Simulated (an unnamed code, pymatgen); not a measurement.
# Powder indexing, worked

A single-phase powder gives the lines below with Cu Kα1 X-rays, λ = 1.54056 Å. Its formula is Mg2CoS4. Its calculated density is 2.93 g/cm³.

Simulated with pymatgen: kinematic powder X-ray diffraction, neutral independent atoms without anomalous dispersion, Lorentz-polarisation factor of an unpolarised beam without monochromator; no thermal factor. Listed are lines of intensity 1 or more between 1° and 40°.

| 2θ (°) | I |
| --- | --- |
| 14.060 | 87.0 |
| 14.130 | 100.0 |
| 18.586 | 1.9 |
| 21.296 | 4.7 |
| 27.440 | 7.6 |
| 29.999 | 17.0 |
| 30.101 | 3.7 |
| 30.507 | 2.4 |
| 31.405 | 52.5 |
| 33.511 | 1.1 |
| 33.604 | 1.0 |
| 34.210 | 2.9 |
| 35.990 | 2.2 |
| 37.684 | 47.2 |
| 38.286 | 84.5 |

Q: What are the crystal system, the lattice parameters and the possible space groups?

A cell with monoclinic axes accounts for every line: 1/d² = h²a*² + k²b*² + l²c*² + 2hl a*c* cos β*. Least squares over the listed lines gives a*² = 0.006374, b*² = 0.088433, c*² = 0.025247 and 2a*c* cos β* = 0.003398 Å⁻².

| 2θ (°) | 1/d² obs | hkl | 1/d² calc |
| --- | --- | --- | --- |
| 14.060 | 0.02525 | 001 | 0.02525 |
| 14.130 | 0.02550 | 200 | 0.02550 |
| 18.586 | 0.04395 | 2 0 -1 | 0.04395 |
| 21.296 | 0.05754 | 201 | 0.05754 |
| 27.440 | 0.09481 | 110 | 0.09481 |
| 29.999 | 0.11289 | 2 0 -2 | 0.11289 |
| 30.101 | 0.11364 | 4 0 -1 | 0.11364 |
| 30.507 | 0.11666 | 1 1 -1 | 0.11666 |
| 31.405 | 0.12345 | 111 | 0.12345 |
| 33.511 | 0.14007 | 202 | 0.14008 |
| 33.604 | 0.14083 | 401 | 0.14083 |
| 34.210 | 0.14580 | 310 | 0.14580 |
| 35.990 | 0.16085 | 3 1 -1 | 0.16086 |
| 37.684 | 0.17579 | 4 0 -2 | 0.17579 |
| 38.286 | 0.18124 | 311 | 0.18124 |

Cell: a = 12.6390 Å, b = 3.3627 Å, c = 6.3508 Å, β = 97.70°; volume 267.5 Å³. Other choices of a and c in the same plane describe the same lattice.

All indices obey h+k=2n, so the lattice is C-centred (C). The space group sets no further condition on zones or rows. Absences alone leave C2, Cm and C2/m; intensities must choose among them.

Z = ρV/(1.6605 M) = 2.93 × 267.5/(1.6605 × 235.80) = 2.00, so Z = 2.

The pattern was computed from this structure, Mg2CoS4, Cm (no. 8):

| site | atom | x | y | z |
| --- | --- | --- | --- | --- |
| 2a | Co | 0.2490 | 0 | 0.2249 |
| 2a | S | 0.1466 | 1/2 | 0.0364 |
| 2a | S | 0.3608 | 0 | 0.9671 |
| 2a | S | 0.3487 | 1/2 | 0.3932 |
| 2a | S | 0.1414 | 0 | 0.4734 |
| 2a | Mg | 0.2522 | 1/2 | 0.7200 |
| 2a | Mg | 0.4982 | 1/2 | 0.1527 |

A made-up structure: cell and coordinates come from a PBE relaxation of a made-up starting structure.

What the underlying runs cost (Mg2CoS4), all on 4 threads of Arm Neoverse V2, shared host:

| program | run | level | atoms | k-mesh | cutoff | wall time |
| --- | --- | --- | --- | --- | --- | --- |
| pymatgen | X-ray powder pattern | – | – | – | – | 1.2 s |
| unnamed code | cell relaxation | PBE, spin-polarised | 7 | 8×8×5 | 420 eV | 15 min |

[A formula made up here can match a known compound.]
